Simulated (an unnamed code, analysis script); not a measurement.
# 1 ML V on W(001), 1 substrate layer: magnetic anisotropy by several levels, part 2 of 2

Which way do the moments of 1 ML V on W(001), 1 substrate layer point, and how firm is the answer?

unnamed code; PBE, PAW set soft_1.

So far, largest orbital moment of the d or f shell (μB): step 4 (moments along the normal, mesh 12×12×1) 0.0862; step 5 (direction in plane, along a) 0.0677; step 6 (direction in plane, across a) 0.0677.

## Step 7: Moments along the normal, mesh 17×17×1

Level of this step: unnamed-code DFT on spinors with self-consistent spin-orbit coupling, moments typed along an axis; PBE, PAW set soft_1; PAW set soft_1 (unnamed code).

The anisotropy is a small difference of large sums over k, so the mesh is changed to 17×17×1.

input.yaml

```yaml
crystal:
  lattice:
    - [3.16469, 0.0, 0.0]
    - [0.0, 3.16469, 0.0]
    - [0.0, 0.0, 15.529173]
  atoms:
    - { symbol: W, position: [0.0, 0.0, 0.450764], spin: 0.82, spin_axis: [0.0, 0.0, -1.0] }
    - { symbol: V, position: [0.5, 0.5, 0.549236], spin: 1.52, spin_axis: [0.0, 0.0, 1.0] }
kpoints:
  mp_grid: { grid: [17, 17, 1] }
hamiltonian:
  xc: pbe
  pseudopotentials: { kind: paw_fr, paw: { folder: soft_1 } }
scf:
  occupations: { method: cold, width: 0.1 }
  max_iter: 120
  convergence: { dr2_threshold: 1.0e-08 }
  lower_state_search: "off"
basis:
  ecutwfc: 420.0
magnetization:
  noncollinear: true
  spin_orbit: true
output:
  hubbard: { sites: [{ species: V, l: d }, { species: W, l: d }] }
```

The run is started by

```sh
$ dft run input.yaml --threads 1 --pin off --max-ram 2048MiB --backend cpu --events-out ev --progress --plain --runs-dir out
```

Numbers of over 12 decimals in the logs are rounded to 6 here.

The log of the run:

```text
[...]
Crystal: 2 atoms, lattice volume = 155.529 Å³
Basis set: ecut = 420 eV, 3043 PW (Γ)
Bands: 36, of which v1, the nominal top of the filled ones, is band 27 counted from 1 (26 counted from 0)
Symmetry: 4 space group operations + 4 with time reversal
[...]
k-points: 45 of 289 (time reversal used)
Projection manifold: j_resolved (fully-relativistic pseudo-atomic orbitals)
[...]
k-point 2: bands = [... 23 lower, 0.1718, 0.5028, 0.7494, 0.8344, 0.8987, 1.0819, 1.2521, 1.4002, ... 5 higher]
  k-point 44: bands = [... 23 lower, -0.7744, 1.0412, 1.1699, 1.6161, 1.7673, 1.9668, 2.2131, 2.6936, ... 5 higher]
--- Occupation matrices: 2 shells (Löwdin-built; ε = 2.00e-2, provisional) ---
  W0 d_5D: site group C4v (4mm)
[...]
V1 d_3D: site group C4v (4mm)
[...]
[key lines of the parts left out:]
SCF converged after 26 iterations
Magnetization: |M| = 0.8098 μB,  M = (+0.0000, -0.0000, +0.8098) μB
Free energy (F): -13318.796428 eV
Fermi energy:    0.778435 eV
```

Elapsed: 2.3 min, on 1 thread of Arm Neoverse V2, shared host; peak memory 0.87 GiB.

It ends ferrimagnetic, with 1.55 μB on the largest site. The orbital moment of V no. 2 has a size of 0.082 μB.

For the largest orbital moment of the d or f shell, step 4 gave 0.0862 μB; this run, with k-mesh 17×17×1, gives 0.0818 μB (-5 %).

## Step 8: Force theorem on 17×17×1

The force theorem adds spin–orbit coupling to the states of one collinear run, with charge and longitudinal magnetisation frozen, and gives all directions at once.

input.yaml, the sections that differ from step 7:

```yaml
crystal:
  lattice:
    - [3.16469, 0.0, 0.0]
    - [0.0, 3.16469, 0.0]
    - [0.0, 0.0, 15.529173]
  atoms:
    - { symbol: W, position: [0.0, 0.0, 0.450764], spin: -0.82 }
    - { symbol: V, position: [0.5, 0.5, 0.549236], spin: 1.52 }
magnetization:
  spin_polarized: true
hamiltonian:
  xc: pbe
  pseudopotentials: { kind: paw, paw: { folder: soft_1 } }
output:
  eigenstates:
    nscf_kmesh: { grid: [17, 17, 1] }
    top_band: c71
    magnetocrystalline_anisotropy:
      directions:
        - [0, 0, 1]
        - [1.0, 0.0, 0.0]
        - [0.0, 1.0, 0.0]
        - [0.707107, 0.0, 0.707107]
checkpoint:
  read: start
# kpoints, scf, basis: as in step 7
```

The log of the run:

```text
Warning: checkpoint.read: spin seed differs: saved <digest>, current <digest>; the loaded state replaces the seed-built initial guess (but the starting_ns of a DFT+U solve that opens without the state's occupation matrices), so the run may converge into the producing seed's basin, or, where the symmetry group that follows from this deck's starting moments and starting_ns does not hold the saved magnetisation, lose th [...]
[...]
Crystal: 2 atoms, lattice volume = 155.529 Å³
Basis set: ecut = 420 eV, 3043 PW (Γ)
Bands: 19, of which v1, the nominal top of the filled ones, is band 14 counted from 1 (13 counted from 0)
Symmetry: 8 space group operations
[...]
k-points: 45 of 289
[...]
SCF iter   1: F=—  HF=-13294.032673 eV  |F-HF|=—  |Δ(HF+E_count)|=         —  Δρ=1.21e-6 (↑7.82e-7 ↓1.21e-6)  dr2=3.96e-9  dr2_m=4.08e-10  M=0.618 μB ∫|m|=3.069 μB  β_m=0.30  ethr=5.26e-7  ⟨swp⟩=4.0  Hψ=13138  notcnv=0
eigensolver tolerance schedule: the retry pair's looser diagonalisation over-reported the residual by 35899.04 of it (diagonalisation noise at an unbounded share of the residual, at the tolerance the schedule requests for it); recorded, not acted on — ethr = c·dr2/N_el stays at c = 1.0e-1
[...]
SCF iter   2: F=—  HF=-13294.032666 eV  |F-HF|=—  |Δ(HF+E_count)|=   6.78e-6  S|Δr|=    0.00e0  Δρ=7.72e-7 (↑7.21e-7 ↓7.72e-7)  dr2=1.06e-9  dr2_m=5.87e-10  M=0.618 μB ∫|m|=3.069 μB  β_m=0.33  ethr=1.47e-11  ⟨swp⟩=7.4  Hψ=7030  notcnv=0
SCF iter   3: F=-13294.032666 eV  HF=-13294.032666 eV  |F-HF|=5.38e-10  |Δ(HF+E_count)|=  1.42e-10  S|Δr|=    0.00e0  Δρ=6.13e-7 (↑6.13e-7 ↓6.03e-7)  dr2=2.05e-10  dr2_m=4.70e-10  M=0.618 μB ∫|m|=3.069 μB  ethr=3.92e-12  ⟨swp⟩=1.0  Hψ=4228  notcnv=0
SCF 1 converged in 3 iterations: F = -13294.032666 eV  dr2 = 2.05e-10
[...]
NSCF: frozen V_eff on 45 k-points
Magnetocrystalline anisotropy: 0 of 45 k-points coupled
Magnetocrystalline anisotropy: 45 of 45 k-points coupled
[...]
SCF converged after 3 iterations
Magnetization: 0.6180 μB (13.8090 up, 13.1910 down)
Absolute magnetization: 3.0686 μB (∫|ρ↑−ρ↓|, with the PAW one-centre terms)
[...]
Per-site moments (μB) at R_I (Å): [(-0.818425, 1.118023), (1.517885, 1.118023)]
Free energy (F): -13294.032666 eV
[...]
Internal energy: -13294.035433 eV  (E = F + TS)
E sigma→0 (E₀):  -13294.033588 eV
Entropy (-TS):   0.002767 eV (1.384 meV/atom)
Fermi energy:    0.789289 eV
[...]
--- Band table (eV; the first three rows and the last of 90) ---
  k-point 0 ↑: bands = [... 10 lower, -1.9315, 0.2288, 0.6065, 0.6065, 1.1055, 1.1548, 1.2585, 2.9086, ... 1 higher]
  k-point 1 ↑: bands = [... 10 lower, -1.8929, 0.2019, 0.5927, 0.6788, 1.0461, 1.1232, 1.2654, 2.8897, ... 1 higher]
  k-point 2 ↑: bands = [... 10 lower, -1.7271, 0.1672, 0.5496, 0.8432, 0.8953, 0.9559, 1.3865, 2.8377, ... 1 higher]
  k-point 44 ↓: bands = [... 10 lower, -0.9080, -0.9055, 1.8158, 1.8574, 2.6879, 2.9700, 3.3881, 3.8078, ... 1 higher]
```

Run time: 3.5 min. Hardware: 1 thread; peak memory 0.84 GiB.

magnetocrystalline_anisotropy.tsv:

```text
# direction_x	direction_y	direction_z	energy_mev	energy_tetrahedra_mev	beyond_first_order_mev	atom_0_mev	atom_1_mev	spread_mev	spread_tetrahedra_mev	orbital_0_along_direction_mub	orbital_1_along_direction_mub
# format = dft-magnetocrystalline-anisotropy/3
# nscf_kmesh_grid = 17 17 1
# nscf_kmesh_shift = 0 0 0
# n_bands = 85
# occupation_method = cold
# smearing_width_ev = 0.1
# xc_rung = gga
# a1_ang = 3.16469 0 0
# a2_ang = 0 3.16469 0
# a3_ang = 0 0 15.5292
# atom = 0 W 0 0 0.450764
# atom = 1 V 0.5 0.5 0.549236
# kernel_functional = own
# kernel_scale = 1.15414
# goldstone_residual = 0.0753774
# bands_end_over_fermi_ev = 31.5077
# easy_direction_run = 0
# easy_direction_tetrahedra = 0
0	0	1	0	0	0.192422	0	0	0	0	0.0540119	-0.0753899
1	0	0	2.97913	3.18586	0.193143	1.1234	-0.145002	5.82097	7.65421	0.070003	-0.0685981
0	1	0	2.97913	3.18586	0.193143	1.1234	-0.145002	5.82097	7.65421	0.070003	-0.0685981
0.707107	0	0.707107	1.18672	1.07604	0.206512	0.308819	-0.0710107	4.01987	4.95464	0.0612266	-0.0714789
```

## Step 9: Moments along the normal, mesh 23×23×1

The anisotropy is a small difference of large sums over k, so the mesh is changed to 23×23×1.

input.yaml, the sections that differ from step 8:

```yaml
crystal:
  lattice:
    - [3.16469, 0.0, 0.0]
    - [0.0, 3.16469, 0.0]
    - [0.0, 0.0, 15.529173]
  atoms:
    - { symbol: W, position: [0.0, 0.0, 0.450764], spin: 0.82, spin_axis: [0.0, 0.0, -1.0] }
    - { symbol: V, position: [0.5, 0.5, 0.549236], spin: 1.52, spin_axis: [0.0, 0.0, 1.0] }
kpoints:
  mp_grid: { grid: [23, 23, 1] }
hamiltonian:
  xc: pbe
  pseudopotentials: { kind: paw_fr, paw: { folder: soft_1 } }
magnetization:
  noncollinear: true
  spin_orbit: true
output:
  hubbard: { sites: [{ species: V, l: d }, { species: W, l: d }] }
# scf, basis: as in step 8
# checkpoint: removed
```

The log of the run:

```text
[...]
Crystal: 2 atoms, lattice volume = 155.529 Å³
Basis set: ecut = 420 eV, 3043 PW (Γ)
Bands: 36, of which v1, the nominal top of the filled ones, is band 27 counted from 1 (26 counted from 0)
Symmetry: 4 space group operations + 4 with time reversal
[...]
k-points: 78 of 529 (time reversal used)
Projection manifold: j_resolved (fully-relativistic pseudo-atomic orbitals)
[...]
k-point 2: bands = [... 23 lower, 0.2051, 0.5311, 0.7256, 0.8433, 0.9587, 1.0972, 1.2732, 1.3906, ... 5 higher]
  k-point 77: bands = [... 23 lower, -0.7788, 1.0627, 1.1898, 1.6351, 1.7672, 1.9812, 2.2226, 2.6950, ... 5 higher]
--- Occupation matrices: 2 shells (Löwdin-built; ε = 2.00e-2, provisional) ---
  W0 d_5D: site group C4v (4mm)
[...]
V1 d_3D: site group C4v (4mm)
[...]
[key lines of the parts left out:]
SCF converged after 25 iterations
Magnetization: |M| = 0.7849 μB,  M = (-0.0000, -0.0000, +0.7849) μB
Free energy (F): -13318.796451 eV
Fermi energy:    0.777606 eV
```

It took 4.1 min on 1 thread; peak memory 1.1 GiB.

It ends ferrimagnetic, with 1.54 μB on the largest site. The orbital moment of V no. 2 has a size of 0.083 μB.

For the largest orbital moment of the d or f shell, step 4 gave 0.0862 μB; this run, with k-mesh 23×23×1, gives 0.0826 μB (-4 %).

## Step 10: Moments tilted by 45 degrees, mesh 23×23×1

input.yaml, the sections that differ from step 9:

```yaml
crystal:
  lattice:
    - [3.16469, 0.0, 0.0]
    - [0.0, 3.16469, 0.0]
    - [0.0, 0.0, 15.529173]
  atoms:
    - { symbol: W, position: [0.0, 0.0, 0.450764], spin: 0.82, spin_axis: [-0.707107, 0.0, -0.707107] }
    - { symbol: V, position: [0.5, 0.5, 0.549236], spin: 1.52, spin_axis: [0.707107, 0.0, 0.707107] }
# kpoints, hamiltonian, scf, basis, magnetization, output: as in step 9
```

The log of the run:

```text
Engine: dft, aarch64-unknown-linux-gnu
Pseudopotentials: kind: paw_fr
Pseudopotential: W, paw, valence charge 14, recommended cutoff 420 eV (normal), soft_1/W.paw
Pseudopotential: V, paw, valence charge 13, recommended cutoff 420 eV (normal), soft_1/V.paw
Functional definition: PBE
  parameter kappa = 0.804
  parameter beta = 0.066725
  exchange = pbe_x(kappa = kappa, mu = beta*pi^2/3)
  correlation = pbe_c(beta = beta)
Crystal: 2 atoms, lattice volume = 155.529 Å³
Basis set: ecut = 420 eV, 3043 PW (Γ)
[...]
SCF iter  28: F=—  HF=-13318.796451 eV  |F-HF|=—  |Δ(HF+E_count)|=   7.42e-8  S|Δr|=    0.00e0  Δρ=5.21e-6  dr2=5.86e-9  dr2_m=2.11e-8  ethr=3.70e-11  |M|=7.85e-1 ∫|m|=2.96e0 μB  |m|>n=2.4e-2 m-floor=2.4e-2 τ_xc=3.0e-2 mc-row=2.4e-2 uncertified=16  β_m=0.82  ⟨swp⟩=11.5  Hψ=55885  notcnv=0
SCF iter  29: F=—  HF=-13318.796451 eV  |F-HF|=—  |Δ(HF+E_count)|=   5.85e-8  S|Δr|=    0.00e0  Δρ=2.04e-6  dr2=7.54e-8  dr2_m=1.88e-9  ethr=2.17e-11  |M|=7.85e-1 ∫|m|=2.96e0 μB  |m|>n=2.4e-2 m-floor=2.4e-2 τ_xc=3.0e-2 mc-row=2.4e-2 uncertified=11  β_m=0.68  ⟨swp⟩=4.4  Hψ=26814  notcnv=0  recentre
```

It took 17 min on 1 thread; peak memory 1.8 GiB.

The run was cut off at the time left to it in the session, and no result is taken from it.

## Step 11: Moments along the normal, mesh 30×30×1

The anisotropy is a small difference of large sums over k, so the mesh is changed to 30×30×1.

input.yaml, the sections that differ from step 10:

```yaml
crystal:
  lattice:
    - [3.16469, 0.0, 0.0]
    - [0.0, 3.16469, 0.0]
    - [0.0, 0.0, 15.529173]
  atoms:
    - { symbol: W, position: [0.0, 0.0, 0.450764], spin: 0.82, spin_axis: [0.0, 0.0, -1.0] }
    - { symbol: V, position: [0.5, 0.5, 0.549236], spin: 1.52, spin_axis: [0.0, 0.0, 1.0] }
kpoints:
  mp_grid: { grid: [30, 30, 1] }
# hamiltonian, scf, basis, magnetization, output: as in step 10
```

The log of the run:

```text
[...]
Crystal: 2 atoms, lattice volume = 155.529 Å³
Basis set: ecut = 420 eV, 3043 PW (Γ)
Bands: 36, of which v1, the nominal top of the filled ones, is band 27 counted from 1 (26 counted from 0)
Symmetry: 4 space group operations + 4 with time reversal
[...]
k-points: 136 of 900 (time reversal used)
Projection manifold: j_resolved (fully-relativistic pseudo-atomic orbitals)
[...]
k-point 2: bands = [... 23 lower, 0.2258, 0.5401, 0.6797, 0.8788, 0.9640, 1.1257, 1.2912, 1.3890, ... 5 higher]
  k-point 135: bands = [... 23 lower, -0.7813, 1.0831, 1.2120, 1.6617, 1.7656, 2.0040, 2.2333, 2.6995, ... 5 higher]
--- Occupation matrices: 2 shells (Löwdin-built; ε = 2.00e-2, provisional) ---
  W0 d_5D: site group C4v (4mm)
[...]
V1 d_3D: site group C4v (4mm)
[...]
[key lines of the parts left out:]
SCF converged after 26 iterations
Magnetization: |M| = 0.7786 μB,  M = (+0.0000, -0.0000, +0.7786) μB
Free energy (F): -13318.796689 eV
Fermi energy:    0.777538 eV
```

Elapsed: 6.7 min, on 1 thread; peak memory 1.5 GiB.

It ends ferrimagnetic, with 1.54 μB on the largest site. The orbital moment of V no. 2 has a size of 0.083 μB.

The spin–orbit runs not shown (9) differ from those above in the direction alone.

## Step 12: Side runs that gave no result

| changed | outcome |
| --- | --- |
| none (memory cap of the command) | refused or stopped by the program |

## Step 13: Analysis

Moments typed tilted by 45 degrees turned away from that direction in at least one run, so that direction is left out.

Directions (Cartesian, up to a sign that does not matter): normal = (0, 0, 1); in plane, along a = (1, 0, 0); in plane, across a = (0, 1, 0).

Energies by direction:

```
         method           basis     mesh  smearing (eV)  E normal (meV/cell)  E in plane, along a (meV/cell)  E in plane, across a (meV/cell)  cost of the runs that converged (core minutes)
self-consistent  PAW set soft_1  12x12x1            0.1                    0                             2.3                              2.3                                           18.56
self-consistent  PAW set soft_1  17x17x1            0.1                    0                           2.959                            2.959                                           28.86
  force theorem  PAW set soft_1  17x17x1            0.1                    0                           2.979                            2.979                                           3.505
self-consistent  PAW set soft_1  23x23x1            0.1                    0                           3.051                            3.051                                           33.35
self-consistent  PAW set soft_1  30x30x1            0.1                    0                           3.128                            3.128                                           86.91
```

Atoms are numbered from 1 in the order of the input (the log counts from 0); those that repeat these sizes, with either sign, are left out. Spin and orbital moments of the d and f shells:

```
         method           basis     mesh           direction     atom  shell spin along it (μB)  orbital moment along it (μB)
self-consistent  PAW set soft_1  12x12x1              normal  W no. 1                    -1.127                        0.0395
self-consistent  PAW set soft_1  12x12x1              normal  V no. 2                     1.819                       -0.0862
self-consistent  PAW set soft_1  12x12x1   in plane, along a  W no. 1                    -1.037                        0.0671
self-consistent  PAW set soft_1  12x12x1   in plane, along a  V no. 2                     1.842                       -0.0677
self-consistent  PAW set soft_1  12x12x1  in plane, across a  W no. 1                    -1.037                        0.0671
self-consistent  PAW set soft_1  12x12x1  in plane, across a  V no. 2                     1.842                       -0.0677
self-consistent  PAW set soft_1  17x17x1              normal  W no. 1                    -1.057                         0.033
self-consistent  PAW set soft_1  17x17x1              normal  V no. 2                     1.845                       -0.0818
self-consistent  PAW set soft_1  17x17x1   in plane, along a  W no. 1                    -1.027                        0.0567
self-consistent  PAW set soft_1  17x17x1   in plane, along a  V no. 2                     1.851                       -0.0724
self-consistent  PAW set soft_1  17x17x1  in plane, across a  W no. 1                    -1.027                        0.0567
self-consistent  PAW set soft_1  17x17x1  in plane, across a  V no. 2                     1.851                       -0.0724
self-consistent  PAW set soft_1  23x23x1              normal  W no. 1                    -1.073                        0.0354
self-consistent  PAW set soft_1  23x23x1              normal  V no. 2                     1.839                       -0.0826
self-consistent  PAW set soft_1  23x23x1   in plane, along a  W no. 1                    -1.033                        0.0586
self-consistent  PAW set soft_1  23x23x1   in plane, along a  V no. 2                      1.85                       -0.0726
self-consistent  PAW set soft_1  23x23x1  in plane, across a  W no. 1                    -1.033                        0.0586
self-consistent  PAW set soft_1  23x23x1  in plane, across a  V no. 2                      1.85                       -0.0726
self-consistent  PAW set soft_1  30x30x1              normal  W no. 1                    -1.079                        0.0361
self-consistent  PAW set soft_1  30x30x1              normal  V no. 2                      1.84                       -0.0829
self-consistent  PAW set soft_1  30x30x1   in plane, along a  W no. 1                    -1.036                        0.0587
self-consistent  PAW set soft_1  30x30x1   in plane, along a  V no. 2                      1.85                       -0.0729
self-consistent  PAW set soft_1  30x30x1  in plane, across a  W no. 1                    -1.036                        0.0587
self-consistent  PAW set soft_1  30x30x1  in plane, across a  V no. 2                      1.85                       -0.0729
```

## Step 14: Summary of results

| Item | Value |
| --- | --- |
| easy direction among those tried, spin–orbit part | normal |
| hardest less easiest direction, mesh 30x30x1 | 3.13 meV a cell of 2 atoms |
| orbital moment of V no. 2 along its axis, moments normal | -0.0829 μB |

The easy direction among those tried is normal, by 3.13 meV a cell against the hardest one tried, on the mesh 30x30x1. All levels agree on the spin–orbit part's easy direction. E(in plane, along a) − E(normal) runs from 2.3 to 3.13 meV over the levels, while their cost spans 3.5 to 87 core minutes. The size of the anisotropy is not settled between the levels. These are free energies at a smearing of 0.1 eV; extrapolated to zero smearing, E(in plane, along a) − E(normal) on the finest mesh is 4.23 meV in place of 3.13. The two directions in the plane give one energy. On V no. 2 the orbital moment's part along the typed axis, for moments normal, is opposed to the spin, 4.5 % of it; semilocal functionals tend to give orbital moments of 3d atoms too small. Magnetic dipole terms are not in these energies. Point dipoles of the size of the site spins add -0.020 meV for «in plane, along a» and -0.020 meV for «in plane, across a» against «normal», which leaves the lowest direction as it is. All of this holds for the ferrimagnetic order, the only one run; whether the real compound orders so is not tested. The cell was taken as built, with atoms unrelaxed. In doubt: the program's search for lower states was switched off, so a lower magnetic state than those reached may exist.

[Logs and program files are shortened in this print: banners, set-up blocks, solver, clock and traceback lines can be left out without a mark of their own.]

[Logs are printed without paths, hosts, clocks, repeated set-up lines and the standing remarks that a program may print on its own settings, such as how far it seeks lower states.]

[Hosts, paths, dates, database ids (printed as entryN), source tags and the programs' standing remarks are cut or masked in the printed files.]
